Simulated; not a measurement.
# Cd on Al(100), quarter in the top layer, both faces: core shifts and d bands, part 2 of 3

Wanted: the photoemission signature of Cd on Al(100), quarter in the top layer, both faces. Spin–orbit coupling is left out of the bands throughout.

DFT, PBE, plane-wave PAW, default files, scalar-relativistic.

So far, work function, upper face (eV): step 2 (the clean face) 4.29; step 3 (relaxation) 4.21.

**4. Bands by layer (continued)**

A(k,E), middle over k along the path and E. Zero: Fermi level.

Ten even steps from '_' (0.00 eV⁻¹) to '@' (2.06 eV⁻¹), each cell a mean:
```
::----::..__::....::==__--______--__....______..________..##--__----::
..____::__::....--::..--________....______..____........__......::__..
__::::**==..__::..::__::______________..--__..__..__......__%%--..::__
++----::__..::..::::++____________==::..________....______..::..__::++
::::....__--..::--......________....______..__::______....____%%::--::
__::==..--..--==__--______......____..__..__..__..........____::==..__
==--==::..--==..==__________________--........__....__________--%%::==
::++....--==__==..______________________........____________--....++::
::====**--__--....____________________++....__..________..--____--%%::
@@==--::__--::______..______________....____..______..::--..__::__..@@
....::..**..__________......__......____::....__------..____::..__::..
##======________..______________________--______..________....__::..##
::::....__..______..__________________..__..__--______..--::__::__%%::
__--____..__..____________________________--::__..::::--..__::..**..__
____::________..__________......__________....__::....____..__==--____
____::____..__..__________________________..==::______..::..==++______
______::..__..__....__________________....__......::::..__++++________
______::__________....______________....____..==..____..%%==__________
________::..__..______....______..::______..__..==++%%%%..____________
________..__..__..________......________..______++==..________________
__________==______..__________________..______==______________________
____________::______....__________....______::________________________
```
Columns: k along the path (Å⁻¹) from 0 to 3.75; rows upwards: E (eV) from -7.7 to 3.60.

Peaks of A(k,E) at the labelled points: for each region the eleven nearest the zero at most, each over 6 % of that point's highest, less those above the energy where the solved bands run out; weight and spread sum the levels within three half widths or 0.3 eV, so near peaks share levels. Peaks of the spectral function, the first 40 of 81 rows:

```tsv
point	weight on	E (eV)	A (1/eV)	weight near the peak	rms spread of levels (eV)
M	total	-2.46	6.272	1.942	0
M	total	-1.86	1.725	0.44	0.055
M	total	-1.22	8.592	3.574	0.07
M	total	0.08	8.002	3.819	0.114
M	total	1.42	3.955	2.896	0.138
M	total	1.72	7.167	3.806	0.175
M	total	2.9	1.876	0.499	0.051
M	total	3.22	2.041	0.492	0
M	top	-2.46	1.246	0.378	0
M	top	-1.86	0.695	0.199	0.056
M	top	-1.24	2.697	1.028	0.068
M	top	0.08	3.04	1.491	0.117
M	top	1.42	1.55	1.103	0.14
M	top	1.72	2.675	1.441	0.177
M	top	2.9	0.753	0.209	0.056
M	top	3.22	0.69	0.164	0
M	middle	-2.46	3.776	1.185	0
M	middle	-1.86	0.335	0.041	0.028
M	middle	-1.16	3.747	1.515	0.062
M	middle	0.08	1.921	0.836	0.104
M	middle	1.44	0.855	0.689	0.133
M	middle	1.72	1.812	0.923	0.168
M	middle	2.9	0.37	0.081	0.012
M	middle	3.22	0.659	0.164	0
Γ	total	-6.28	3.017	0.954	0.016
Γ	total	-3.88	3.008	0.96	0.031
Γ	total	-2.06	2.79	0.983	0.052
Γ	total	0.1	0.213	0.123	0.174
Γ	total	0.38	0.329	0.1	0.131
Γ	total	0.92	2.966	0.931	0.014
Γ	total	2.1	0.548	0.189	0.084
Γ	total	2.9	1.607	0.462	0.043
Γ	total	3.22	1.65	0.444	0
Γ	top	-6.28	1.035	0.328	0.019
Γ	top	-3.88	1.279	0.41	0.034
Γ	top	-2.06	1.084	0.38	0.051
Γ	top	0.1	0.098	0.059	0.171
Γ	top	0.38	0.151	0.049	0.131
Γ	top	0.92	1.195	0.376	0.016
Γ	top	2.1	0.253	0.089	0.084
```

The DOS has structure finer than the step of the table below, so its rows give means over 0.5 eV, whole bins alone (the curve runs from -12.6 to 3.33 eV). Peaks (eV: height): total -8.57: 57.2, 1.82: 14.3; Al 3p -2.17: 6.60, -0.47: 7.25, 0.82: 7.14, 1.93: 8.86; Al 3s -3.67: 2.81, -2.17: 2.74, 0.42: 2.79, 1.82: 3.34; Cd 4d -8.57: 53.8; Cd 5s -2.58: 0.431, -2.17: 0.482, -1.38: 0.519, 0.33: 0.430.

* holds the states left over by the projection beside any projected weight of its own. The DOS by E, zero at the Fermi level; means over each step; values in states/eV/cell:

```tsv
E (eV)	total	Al 3p	Al 3s	Cd 4d	Cd 5s	Cd 5p*
-11.5	0	0	0	0	0	0
-11.0	0.0965	0.0189	0.0756	0	0.00193	6.9e-5
-10.5	1.21	0.367	0.817	0.00195	0.0183	0.00107
-10.0	1.44	0.671	0.746	0.0109	0.0126	0.00186
-9.5	2.61	1.31	1.17	0.0748	0.0478	0.00449
-9.0	10.9	1.91	1.45	7.51	0.0410	0.0113
-8.5	33.3	1.89	1.10	30.3	0.0363	0.0213
-8.0	4.45	2.23	1.30	0.831	0.0765	0.0119
-7.5	4.13	2.39	1.38	0.255	0.0883	0.0148
-7.0	4.66	2.85	1.56	0.155	0.0680	0.0206
-6.5	3.96	2.49	1.27	0.0868	0.0934	0.0216
-6.0	5.89	3.62	1.95	0.105	0.176	0.0382
-5.5	5.42	3.39	1.76	0.0683	0.172	0.0419
-5.0	5.93	3.78	1.84	0.0556	0.199	0.0545
-4.5	5.92	3.75	1.84	0.0491	0.214	0.0641
-4.0	5.77	3.66	1.77	0.0389	0.228	0.0814
-3.5	7.82	4.79	2.47	0.0508	0.375	0.132
-3.0	6.77	4.25	2.09	0.0361	0.267	0.129
-2.5	7.52	4.80	2.15	0.0364	0.374	0.154
-2.0	8.68	5.64	2.41	0.0378	0.397	0.196
-1.5	7.65	5.23	1.79	0.0281	0.401	0.198
-1.0	8.91	5.82	2.38	0.0327	0.353	0.322
-0.5	9.37	6.31	2.26	0.0268	0.355	0.420
0.0	6.96	4.75	1.53	0.0227	0.280	0.377
0.5	9.99	6.37	2.53	0.0275	0.385	0.673
1.0	9.41	5.96	2.31	0.0144	0.251	0.864
1.5	8.27	5.09	1.92	0.0150	0.231	1.01
2.0	11.7	7.22	2.60	0.0182	0.279	1.54
2.5	9.83	5.95	2.13	0.0142	0.218	1.51
3.0	9.74	5.36	2.04	0.0118	0.205	2.12
```

This run's widths, added to any smearing of the DOS itself: Gaussian 0.1 eV, Lorentzian 0.1 eV plus 0.08 an eV of depth. The intensity by binding energy, zero at the Fermi level; values in % of the maximum within 13 eV:

```tsv
binding energy (eV)	21.2 eV	60 eV	1253.6 eV	1486.7 eV	8047.8 eV
-1.0	0.497	0.271	0.299	0.304	0.647
-0.5	0.755	0.354	0.400	0.410	1.02
0.0	4.84	1.46	1.75	1.83	6.70
0.5	12.3	3.31	4.27	4.48	17.6
1.0	12.0	3.26	4.32	4.54	17.7
1.5	9.74	2.92	3.72	3.90	15.7
2.0	11.2	3.22	4.27	4.48	17.4
2.5	10.2	2.98	4.01	4.21	16.1
3.0	10.0	2.96	3.95	4.14	15.0
3.5	10.7	3.23	4.36	4.56	16.5
4.0	9.03	2.96	3.84	4.00	13.3
4.5	9.01	3.16	3.99	4.14	12.8
5.0	9.25	3.48	4.30	4.45	12.8
5.5	9.42	3.92	4.71	4.85	12.7
6.0	10.2	4.76	5.55	5.69	13.2
6.5	10.3	5.84	6.47	6.58	12.5
7.0	12.9	8.65	9.25	9.35	14.7
7.5	19.1	15.4	16.0	16.1	20.8
8.0	39.8	37.3	37.7	37.8	41.1
8.5	94.6	94.4	94.4	94.4	94.7
9.0	62.2	60.8	61.0	61.1	62.8
9.5	23.0	20.7	21.2	21.2	24.0
10.0	11.3	9.32	9.70	9.76	12.2
10.5	6.76	5.20	5.52	5.57	7.49
11.0	4.05	3.24	3.41	3.43	4.44
11.5	-	2.19	2.27	2.28	2.78
12.0	-	1.59	1.63	1.64	1.95
12.5	-	1.21	1.24	1.24	1.46
```

Maxima picked by a test of local sharpness, so broad peaks and shoulders can be missing; peaks within 0.45 eV of a curve's cut are left out. Valence peaks, by row:

```tsv
photon energy (eV)	binding energy (eV)	height (% of the maximum within 13 eV)	main shell	its share (%)
21.2	8.6	100	Cd 4d	95.4
21.2	3.65	10.87	Al 3s	70.75
21.2	2.1	11.52	Al 3s	69.88
21.2	1	12.08	Al 3s	67.49
21.2	0.5	12.44	Al 3s	64.04
60	8.6	100	Cd 4d	99.04
1254	8.6	100	Cd 4d	98.48
1254	2.1	4.395	Al 3s	60.41
1487	8.6	100	Cd 4d	98.39
1487	2.1	4.616	Al 3s	61.86
8048	8.6	100	Cd 4d	93.96
8048	3.6	16.56	Al 3s	62.61
8048	2.1	17.97	Al 3s	59.94
8048	1	17.85	Al 3s	61.64
8048	0.5	17.76	Al 3s	60.56
```

The planar mean, electrostatic potential oscillates, so the rows of the table below give means over windows of 2.06 Å about each position, cut where the curve ends. Its maxima inside the range that stand out by 2 % of the span (Å: eV): 7.9: -1.46, 10.0: -2.16, 12.1: -2.16, 14.1: -1.46. Its minima: 6.8: -6.54, 9.0: -6.06, 11.0: -6.06, 13.1: -6.06, 15.3: -6.54.

From the Fermi level. Planar mean, electrostatic potential against z; means over each step:

z (Å), planar mean, electrostatic potential (eV) and a bar from the least value:
```
     1.03       4.21 ##############################
     3.09       4.20 ##############################
     5.15       2.44 ########################
     7.21      -4.38 #
     9.27      -4.60 
    11.33      -4.64 
    13.39      -4.38 #
    15.45      -3.95 ##
    17.51       3.76 ############################
    19.57       4.21 ##############################
    21.63       4.21 ##############################
```

The intensity has structure finer than the step of the table below, so its rows give means over 1 eV, whole bins alone (the curve runs from -12.6 to 1.43 eV). Peaks (eV: height): Al K-beta -0.8: 100.0; Al K-beta, E along x -2.3: 96.7; Al K-beta, E along y -2.3: 96.7; Al K-beta, E along z -1.3: 112; Al L2,3 -2.1: 97.5, -1.0: 99.6.

Shapes are the site's partial DOS without matrix elements, which overweights lines from ligand s bands. Intensity against emission energy less the core level's binding energy, zero at the Fermi level; means over each step; values in % of the unpolarised maximum:

```tsv
emission energy less the core level's binding energy (eV)	Al K-beta	Al K-beta, E along x	Al K-beta, E along y	Al K-beta, E along z	Al L2,3
-12	3.08	3.15	3.15	2.94	3.69
-11	6.65	6.81	6.81	6.32	13.2
-10	15.8	16.3	16.3	14.7	31.6
-9	28.4	29.3	29.3	26.8	46.4
-8	37.8	38.5	38.5	36.6	50.4
-7	46.3	47.7	47.7	43.4	56.6
-6	56.6	57.3	57.3	55.3	68.1
-5	64.0	66.7	66.7	58.5	72.7
-4	71.4	75.6	75.6	63.0	79.6
-3	80.9	85.4	85.4	71.8	88.7
-2	92.1	91.8	91.8	92.7	88.5
-1	98.5	92.4	92.4	110	92.7
0	54.4	49.7	49.7	61.3	41.5
```

Sums over each group's atoms; left-over states aren't shared out by site. Site centres, by row:

```tsv
group	element	shell	occupied states	centre of occupied part (eV)	centre up to the window's top (eV)
layer 1	Al	3s	3.484	-4.284	-2.968
layer 1	Al	3p	6.067	-3.218	-1.147
layer 1	Cd	5s	1.031	-3.314	-1.849
layer 1	Cd	4d	9.948	-8.527	-8.498
layer 2	Al	3s	3.747	-4.846	-2.604
layer 2	Al	3p	8.278	-4.234	-2.347
layer 3	Al	3s	3.706	-4.777	-2.741
layer 3	Al	3p	8.108	-4.347	-2.457
other layers	Al	3s	7.231	-4.575	-2.765
other layers	Al	3p	14.34	-3.805	-1.789
other layers	Cd	5s	1.031	-3.314	-1.849
other layers	Cd	4d	9.948	-8.527	-8.498
```

Shapes are the site's partial DOS without matrix elements, which overweights lines from ligand s bands. Emission peaks, by row:

```tsv
line	energy (eV)	height (%)
Al K-beta	-2.05	93.48
Al K-beta	-0.75	100
Al K-beta, E along x	-3.5	82.47
Al K-beta, E along x	-2.25	96.89
Al K-beta, E along x	-0.7	95.3
Al K-beta, E along y	-3.5	82.47
Al K-beta, E along y	-2.25	96.89
Al K-beta, E along y	-0.7	95.3
Al K-beta, E along z	-5.5	59.38
Al K-beta, E along z	-1.3	112
Al L2,3	-7.05	57.53
Al L2,3	-5.9	70.91
Al L2,3	-4.7	75.23
Al L2,3	-3.6	94.76
Al L2,3	-2.7	90.38
Al L2,3	-2.1	97.76
Al L2,3	-1	100
Al L2,3	-0.55	98.42
```

Recipe: projected DOS times atomic cross section and asymmetry factor (linear light, 0° from the polarisation), occupied states only, Fermi edge at 20 K, a Lorentzian width of 0.1 eV growing by 0.08 eV per eV of binding energy, and a resolution of 0.1 eV. Each atom is damped by exp[−depth/(λ cos θ)], θ = 0° from the normal, λ from the universal curve. Curves are cut 10 eV under the photon energy, above any shell that the free atom's threshold puts out of reach, or at the lower edge of the window: 11.2 eV at 21.2 eV, 12.6 eV at 60 eV, 12.6 eV at 1253.6 eV, 12.6 eV at 1486.7 eV and 12.6 eV at 8047.8 eV. A star in tables and legends marks shells that hold the states left over by the projection (1.3 % of the filled ones), a stand-in for orbitals that the files don't project on. Matrix elements of the solid and inelastic losses aren't modelled, nor non-dipole terms, which matter above 3 keV.

Share of each shell in the spectrum's area (%), by photon energy:

```tsv
shell	21.2 eV	60 eV	1253.6 eV	1486.7 eV	8047.8 eV
Al 3s	28.6	5.0	12.2	13.0	33.0
Al 3p	6.5	6.2	2.2	1.9	0.7
Cd 5s	0.1	0.2	1.4	1.6	12.3
Cd 5p*	1.8	0.0	0.2	0.3	0.9
Cd 4d	63.0	88.6	84.0	83.2	53.2
```

Cross sections used, in Mb an electron:

```tsv
shell	21.2 eV	60 eV	1253.6 eV	1486.7 eV	8047.8 eV
Al 3s	0.15	0.11	5.1e-4	3.5e-4	4.3e-6
Al 3p	0.070	0.084	6.9e-5	4.0e-5	1.0e-7
Cd 5s	0.0084	0.029	4.9e-4	3.6e-4	1.4e-5
Cd 5p*	0.15	0.0089	1.7e-4	1.2e-4	2.5e-6
Cd 4d	0.96	2.1	0.0040	0.0026	1.1e-5
```

Regions along c: top from 12.5 to 19.6 Å, middle from 9.5 to 12.5 Å.

States with weight above 0.08 nearest the zero at M of the zone, within the window kept, -8.0 to 3.6 eV (levels that the program groups as degenerate share a row):

```tsv
E (eV)	weight, total	weight, top	weight, middle
-1.86	0.36	0.16	0.04
-1.25	1.61	0.67	0.27
-1.18	1.00	0.15	0.70
-1.08	0.97	0.21	0.55
-0.05	0.92	0.36	0.21
0.09	1.92	0.72	0.48
0.27	0.98	0.41	0.15
1.42	0.96	0.38	0.20
1.71	1.93	0.72	0.49
1.91	0.91	0.34	0.23
```

States with weight above 0.08 nearest the zero at Γ of the zone, within the window kept, -8.0 to 3.6 eV (levels that the program groups as degenerate share a row):

```tsv
E (eV)	weight, total	weight, top	weight, middle
-6.28	0.93	0.32	0.30
-3.88	0.93	0.40	0.14
-2.07	0.81	0.31	0.18
-1.93	0.16	0.06	0.04
0.93	0.92	0.37	0.18
2.10	0.14	0.06	0.01
2.90	0.44	0.19	0.05
3.22	0.44	0.19	0.05
```

States with weight above 0.08 nearest the zero at X of the zone, within the window kept, -8.0 to 3.6 eV (levels that the program groups as degenerate share a row):

```tsv
E (eV)	weight, total	weight, top	weight, middle
-2.07	0.09	0.03	0.03
-2.00	0.49	0.17	0.14
-1.93	0.40	0.15	0.10
-1.86	0.82	0.27	0.28
-1.25	0.18	0.07	0.04
0.14	0.49	0.21	0.07
0.38	0.45	0.19	0.08
0.81	0.98	0.42	0.14
1.75	0.50	0.19	0.12
2.10	0.41	0.15	0.10
```

The largest force component on a free atom is 0.071 eV/Å, so the geometry isn't quite at rest for these settings. At the Fermi level the DOS is 6.39 states/eV a cell, and on the broadened curves Al 3p holds 70 % of the total there.

**5. Core holes**

This step: DFT, PBE, plane-wave PAW, own files, scalar-relativistic.

Core levels are what XPS measures. Each chosen atom gets a core hole in a self-consistent pass of its own.

The input, input.yaml:

```yaml
crystal:
  lattice:
    - [5.713422792, 0.0, 0.0]
    - [0.0, 5.713422792, 0.0]
    - [0.0, 0.0, 22.08]
  atoms:
    - { symbol: Cd_h, position: [0.0, 0.0, 0.7062741071] }
    - { symbol: Al, position: [0.5, 0.0, 0.6830644156] }
    - { symbol: Al_h, position: [0.0, 0.5, 0.6830644156] }
    - { symbol: Al_h, position: [0.5, 0.5, 0.6840025317] }
    - { symbol: Al_h, position: [0.2486486785, 0.2486486785, 0.5909399962] }
    - { symbol: Al, position: [0.7513513215, 0.2486486785, 0.5909399962] }
    - { symbol: Al, position: [0.2486486785, 0.7513513215, 0.5909399962] }
    - { symbol: Al, position: [0.7513513215, 0.7513513215, 0.5909399962] }
    - { symbol: Al_h, position: [0.0, 0.0, 0.5] }
    - { symbol: Al, position: [0.5, 0.0, 0.5] }
    - { symbol: Al, position: [0.0, 0.5, 0.5] }
    - { symbol: Al, position: [0.5, 0.5, 0.5] }
    - { symbol: Al, position: [0.2486486785, 0.2486486785, 0.4090600038] }
    - { symbol: Al, position: [0.7513513215, 0.2486486785, 0.4090600038] }
    - { symbol: Al, position: [0.2486486785, 0.7513513215, 0.4090600038] }
    - { symbol: Al, position: [0.7513513215, 0.7513513215, 0.4090600038] }
    - { symbol: Cd, position: [0.0, 0.0, 0.2937258929] }
    - { symbol: Al, position: [0.5, 0.0, 0.3169355844] }
    - { symbol: Al, position: [0.0, 0.5, 0.3169355844] }
    - { symbol: Al, position: [0.5, 0.5, 0.3159974683] }
kpoints:
  mp_grid: { grid: [8, 8, 1] }
scf:
  occupations: { method: fermi_dirac, width: 0.05 }
  n_extra_bands: 16
hamiltonian:
  xc: pbe
  pseudopotentials: { kind: paw, source: dft }
output:
  forces: true
  write_potential: true
  volumetric_format: []
  core_levels:
    shells: { Al_h: "2p", Cd_h: "3d" }
    counted_from: fermi_level
    add_spin: false
```

The run is started by

```
dft run input.yaml --threads 4 --pin off --max-ram 12288MiB --backend cpu --events-out ev --progress --plain --runs-dir out
```

The job ended after 35 min (4 threads of Arm Neoverse V2, shared host; peak memory 8.8 GiB).

The run was cut off at the time limit after its SCF loop had closed; no result of it is taken.

The program's message: “Error: SIGTERM received: cancelled by the caller after 9 completed SCF iterations, in an analysis behind the self-consistent cycle: that cycle's result was reported, and what else the deck asks for be …”

[end of part 2 of 3]

[Logs are printed without paths, hosts, clocks, repeated set-up lines and the standing remarks that a program may print on its own settings, such as how far it seeks lower states.]

[Hosts, paths, dates, database ids (printed as entryN), source tags and the programs' standing remarks are cut or masked in the printed files.]

[Maps of the electrostatic potential energy from the program leave out the sawtooth potential of an applied field or a dipole correction, so their vacuum need not be flat; work functions include it.]
